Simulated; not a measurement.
# What other settings do to the phonons of W2N monolayer

Aim: a phonon run on W2N monolayer at the usual settings, then tests of other inputs against it.

Program: an electronic-structure code. Level of theory: DFT PBEsol, scalar-relativistic, plane waves, PAW; PAW set soft_1. Results are calculated unless marked as measured.

Report form: the programs' logs are mostly left out.

### 1. Starting point

The cell holds 3 atoms: 1 N and 2 W. Cell: a = 2.757 Å, b = 2.757 Å, c = 28.600 Å, α = 90.0°, β = 90.0°, γ = 120.0°. It derives from W2N. Vacuum lies along c.

### 2. Linear response at the zone centre

The cell comes from relaxations at this level that are not shown. The zone centre comes first: it holds the modes that light can see, as far as symmetry allows. No field response is asked, since the mesh shows no gap.

Contents of input.yaml:

```yaml
crystal:
  lattice:
    - [2.7570046102, 0.0, 0.0]
    - [-1.3785023051, 2.3876360308, 0.0]
    - [0.0, 0.0, 28.6]
  atoms:
    - { symbol: "N", position: [0.0, 0.0, 0.3496503497] }
    - { symbol: W, position: [0.3333333333, 0.6666666667, 0.3999307617] }
    - { symbol: W, position: [0.6666666667, 0.3333333333, 0.2993699377] }
  periodic: [true, true, false]
kpoints:
  mp_grid: { grid: [18, 18, 1] }
hamiltonian:
  xc: pbesol
  pseudopotentials: { kind: paw, paw: { folder: soft_1 }, xc_functional: pbe }
scf:
  occupations: { method: methfessel_paxton, width: 0.2 }
output:
  eigenvalues: true
phonons:
  method: dfpt
```

Started as:

```
> dft run input.yaml --threads 4 --pin off --max-ram 16384MiB --backend cpu --events-out ev --progress --plain --runs-dir out
```

The job ended after 81 s (4 threads of Arm Neoverse V1, shared host; peak memory 1.3 GiB).

This step gave:

| Quantity | Value |
| --- | --- |
| gap on the k-mesh | 0 eV |
| sum-rule residual before enforcement | 6.27e-5 eV/Å² |
| point group | -3m |
| area per atom | 2.194 Å² |
| highest optical mode at the zone centre (no LO-TO term) | 608.8 cm⁻¹ |
| lowest optical zone-centre mode | 93.08 cm⁻¹ |

Patterns of degenerate modes are one choice out of their space. The modes at Γ (shares of kinetic energy by element, %):

```csv
mode,frequency (cm⁻¹),symmetry,N %,W %
1,0.0,acoustic,4,96
2,0.0,acoustic,4,96
3,0.0,acoustic,4,96
4,93.1,Eg,0,100
5,93.1,Eg,0,100
6,148.2,A1g,0,100
7,332.0,Eu,96,4
8,332.0,Eu,96,4
9,608.8,A2u,96,4
```

Displacements in mode 4 (93.1 cm⁻¹), the largest set to 1:
```
N1   0.00  0.00  0.00
W2  -0.02 -1.00  0.00
W3   0.02  1.00  0.00
```

Displacements in mode 9 (608.8 cm⁻¹), the largest set to 1:
```
N1   0.00  0.00  1.00
W2   0.00  0.00 -0.04
W3   0.00  0.00 -0.04
```

Before it was imposed, the acoustic sum rule was missed by 6.3e-5 eV/Å². Small misses are needed for a sound result but don't prove that mesh and cutoff are converged. The lowest optical mode is real, 93.1 cm⁻¹.

### 3. Response at finite wavevector

Stability and thermal properties need the whole zone. Linear response on a 6×6×1 q mesh gives force constants as far as a supercell of that size would.

input.yaml: that of step 2 with these lines changed.

```diff
@@ -21 +21,10 @@
   method: dfpt
+  qmesh: [6, 6, 1]
+  temperatures: { t_max: 1000, t_step: 50 }
+  qpath:
+    path:
+      - [0.0, 0.0, 0.0]
+      - [0.5, 0.0, 0.0]
+      - [0.33333333, 0.33333333, 0.0]
+      - [0.0, 0.0, 0.0]
+    npoints: 10
```

Wall time 18 min (4 threads); peak memory 2.7 GiB; 69 min of CPU time.

This step gave:

- sum-rule residual before enforcement: 4.86e-5 eV/Å²
- lowest frequency on the path: -81.17 cm⁻¹
- highest frequency on the path or at a solved wavevector: 608.8 cm⁻¹
- lowest mode on the q mesh (acoustic modes at Γ apart): -81.17 cm⁻¹

Frequencies (cm⁻¹) solved at each irreducible wavevector; negative means imaginary. Frequencies by wavevector, by row:

```csv
q in reciprocal lattice units,star,mode 1,mode 2,mode 3,mode 4,mode 5,mode 6,mode 7,mode 8,mode 9
0 0 0,1,0,0,0,93.1,93.1,148.2,332,332,608.8
0 0.1667 0,6,42.5,68.1,81.1,89.3,119,146.8,307,351.3,591.4
0 0.3333 0,6,47.4,105.4,117.8,121.6,166.1,182.9,353.4,486.4,570
0 -0.5 0,3,-81.2,135.6,142.9,163.8,184.6,206.8,392.6,503.7,585
0.1667 0.1667 0,6,76.3,78,89.9,117.5,155.1,172.1,346.9,437.7,592.3
0.1667 0.3333 0,12,-58.3,120,140.9,147.9,176.1,196.8,402.1,502.5,564.1
0.3333 0.3333 0,2,84.7,84.7,164.5,167.1,167.1,193.7,490.1,490.1,556.9
```

Symmetry leaves 7 wavevectors to solve. The lowest mode among them, the acoustic zeros apart, lies at q = (0, -0.5, 0) and is imaginary, 81.2i cm⁻¹, so the energy falls along it.

### 4. Test: the unrelaxed cell

The change under test: the unrelaxed cell. Away from rest the second derivatives are not those of a minimum. Against the base run the input also has a 2×2×1 q mesh and a cap on SCF iterations.

The program solves this slab on a cell height of its own, 28.6 Å, in place of the one typed.

input.yaml, the sections that differ from step 3:

```yaml
crystal:
  lattice:
    - [2.9, 0.0, 0.0]
    - [-1.45, 2.51147, 0.0]
    - [0.0, 0.0, 20.0]
  atoms:
    - { symbol: "N", position: [0.0, 0.0, 0.5] }
    - { symbol: W, position: [0.333333, 0.666667, 0.56] }
    - { symbol: W, position: [0.666667, 0.333333, 0.44] }
  periodic: [true, true, false]
scf:
  occupations: { method: methfessel_paxton, width: 0.2 }
  max_iter: 90
phonons:
  method: dfpt
  qmesh: [2, 2, 1]
  temperatures: { t_max: 1000, t_step: 50 }
  qpath:
    path:
      - [0.0, 0.0, 0.0]
      - [0.5, 0.0, 0.0]
      - [0.33333333, 0.33333333, 0.0]
      - [0.0, 0.0, 0.0]
    npoints: 10
# kpoints, hamiltonian, output: as in step 3
```

Run time: 3 min. Hardware: 4 threads; peak memory 1.3 GiB.

The run finished. A setting was moved off its sound value on purpose, so it serves as a test and not as the result.

The fault put into the input: phonons at the unrelaxed input cell.

### 5. Test: response accuracy low

The change under test: response accuracy low. The key sets when the response loops end. Against the base run the input also has a 2×2×1 q mesh.

input.yaml, the sections that differ from step 4:

```yaml
crystal:
  lattice:
    - [2.7570046102, 0.0, 0.0]
    - [-1.3785023051, 2.3876360308, 0.0]
    - [0.0, 0.0, 28.6]
  atoms:
    - { symbol: "N", position: [0.0, 0.0, 0.3496503497] }
    - { symbol: W, position: [0.3333333333, 0.6666666667, 0.3999307617] }
    - { symbol: W, position: [0.6666666667, 0.3333333333, 0.2993699377] }
  periodic: [true, true, false]
scf:
  occupations: { method: methfessel_paxton, width: 0.2 }
phonons:
  method: dfpt
  qmesh: [2, 2, 1]
  temperatures: { t_max: 1000, t_step: 50 }
  qpath:
    path:
      - [0.0, 0.0, 0.0]
      - [0.5, 0.0, 0.0]
      - [0.33333333, 0.33333333, 0.0]
      - [0.0, 0.0, 0.0]
    npoints: 10
  response_accuracy: low
# kpoints, hamiltonian, output: as in step 4
```

Elapsed: 2.2 min, on 4 threads; peak memory 1.2 GiB.

This step gave:

| Item | Value |
| --- | --- |
| sum-rule residual before enforcement | 1.14e-4 eV/Å² |

Frequencies (cm⁻¹) solved at each irreducible wavevector; negative means imaginary. Frequencies by wavevector, by row:

```csv
q in reciprocal lattice units,star,mode 1,mode 2,mode 3,mode 4,mode 5,mode 6,mode 7,mode 8,mode 9
0 0 0,1,0,0,0,93.1,93.1,148.2,332,332,608.8
0 -0.5 0,3,-81.2,135.6,142.9,163.8,184.6,206.8,392.6,503.7,585
```

Patterns of degenerate modes are one choice out of their space. Modes at Γ, with each element's share of the kinetic energy:

```csv
mode,frequency (cm⁻¹),symmetry,N %,W %
1,0.0,acoustic,4,96
2,0.0,acoustic,4,96
3,0.0,acoustic,4,96
4,93.1,Eg,0,100
5,93.1,Eg,0,100
6,148.2,A1g,0,100
7,332.0,Eu,96,4
8,332.0,Eu,96,4
9,608.8,A2u,96,4
```

With response accuracy low the modes at Γ move by less than 0.1 cm⁻¹.

### 6. Test: cold smearing 0.2 eV

The change under test: cold smearing 0.2 eV. Smearing changes how the states near the Fermi level or the gap screen a displacement. Against the base run the input also has a 2×2×1 q mesh.

input.yaml: that of step 5 with these lines changed.

```diff
@@ -16,3 +16,3 @@
 scf:
-  occupations: { method: methfessel_paxton, width: 0.2 }
+  occupations: { method: cold, width: 0.2 }
 output:
@@ -30,2 +30 @@
     npoints: 10
-  response_accuracy: low
```

Wall time 2.4 min (4 threads); peak memory 1.2 GiB.

Numbers from this step:

| Item | Value |
| --- | --- |
| sum-rule residual before enforcement | 6.69e-5 eV/Å² |
| lowest frequency on the path | -72.67 cm⁻¹ |
| highest frequency on the path or at a solved wavevector | 607.3 cm⁻¹ |
| highest optical mode at the zone centre (no LO-TO term) | 607.3 cm⁻¹ |
| lowest optical zone-centre mode | 92.34 cm⁻¹ |
| lowest mode on the q mesh (acoustic modes at Γ apart) | -72.67 cm⁻¹ |

Frequencies (cm⁻¹) solved at each irreducible wavevector; negative means imaginary. Frequencies by wavevector, by row:

```csv
q in reciprocal lattice units,star,mode 1,mode 2,mode 3,mode 4,mode 5,mode 6,mode 7,mode 8,mode 9
0 0 0,1,0,0,0,92.3,92.3,148.3,329.6,329.6,607.3
0 -0.5 0,3,-72.7,135.9,142.5,163.2,183.8,208.3,392.6,503.4,584.2
```

Patterns of degenerate modes are one choice out of their space. The modes at Γ (shares of kinetic energy by element, %):

```csv
mode,frequency (cm⁻¹),symmetry,N %,W %
1,0.0,acoustic,4,96
2,0.0,acoustic,4,96
3,0.0,acoustic,4,96
4,92.3,Eg,0,100
5,92.3,Eg,0,100
6,148.3,A1g,0,100
7,329.6,Eu,96,4
8,329.6,Eu,96,4
9,607.3,A2u,96,4
```

With cold smearing 0.2 eV the modes at Γ move by up to 2.4 cm⁻¹.

### 7. Results

```yaml
highest_optical_mode_at_the_zone_centre_no_lo_to_term_base: 609 cm⁻¹
lowest_optical_zone_centre_mode_base: 93.1 cm⁻¹
highest_optical_mode_at_the_zone_centre_no_lo_to_term_response_accuracy_low: 609 cm⁻¹
lowest_optical_zone_centre_mode_response_accuracy_low: 93.1 cm⁻¹
highest_optical_mode_at_the_zone_centre_no_lo_to_term_cold_smearing_0p2_ev: 607 cm⁻¹
lowest_optical_zone_centre_mode_cold_smearing_0p2_ev: 92.3 cm⁻¹
```

**Reading.** Of the tests that ran, the largest move (130.4 cm⁻¹) comes with the unrelaxed cell. With the unrelaxed cell the modes at Γ move by up to 130.4 cm⁻¹, and the result is not to be trusted. With response accuracy low the modes at Γ move by less than 0.1 cm⁻¹. With cold smearing 0.2 eV the modes at Γ move by up to 2.4 cm⁻¹. The base run itself has imaginary modes: it ran to its end, but the structure is not a minimum. With no gap, or one that is small against the smearing, the frequencies hang on the k mesh and the smearing, most of all near Kohn anomalies. The phonon runs are without spin polarisation, although the cell has an odd electron count. In a sheet or slab the interpolated bending branch near Γ is rough, since the rotational sum rule isn't imposed. Spin-orbit coupling is left out, which can matter for the heavy elements here. The PAW files were made for PBE and serve the other functionals too. A phonon run warned that its eigensolver left some bands unconverged in a pass. The starting cell was built on a prototype and not taken from a measurement. These are harmonic frequencies at zero temperature: anharmonic shifts, linewidths and thermal expansion are left out.

[Logs are printed without paths, hosts, clocks, repeated set-up lines and the standing remarks that a program may print on its own settings, such as how far it seeks lower states.]

[Hosts, paths, dates, database ids (printed as entryN), source tags and the programs' standing remarks are cut or masked in the printed files.]
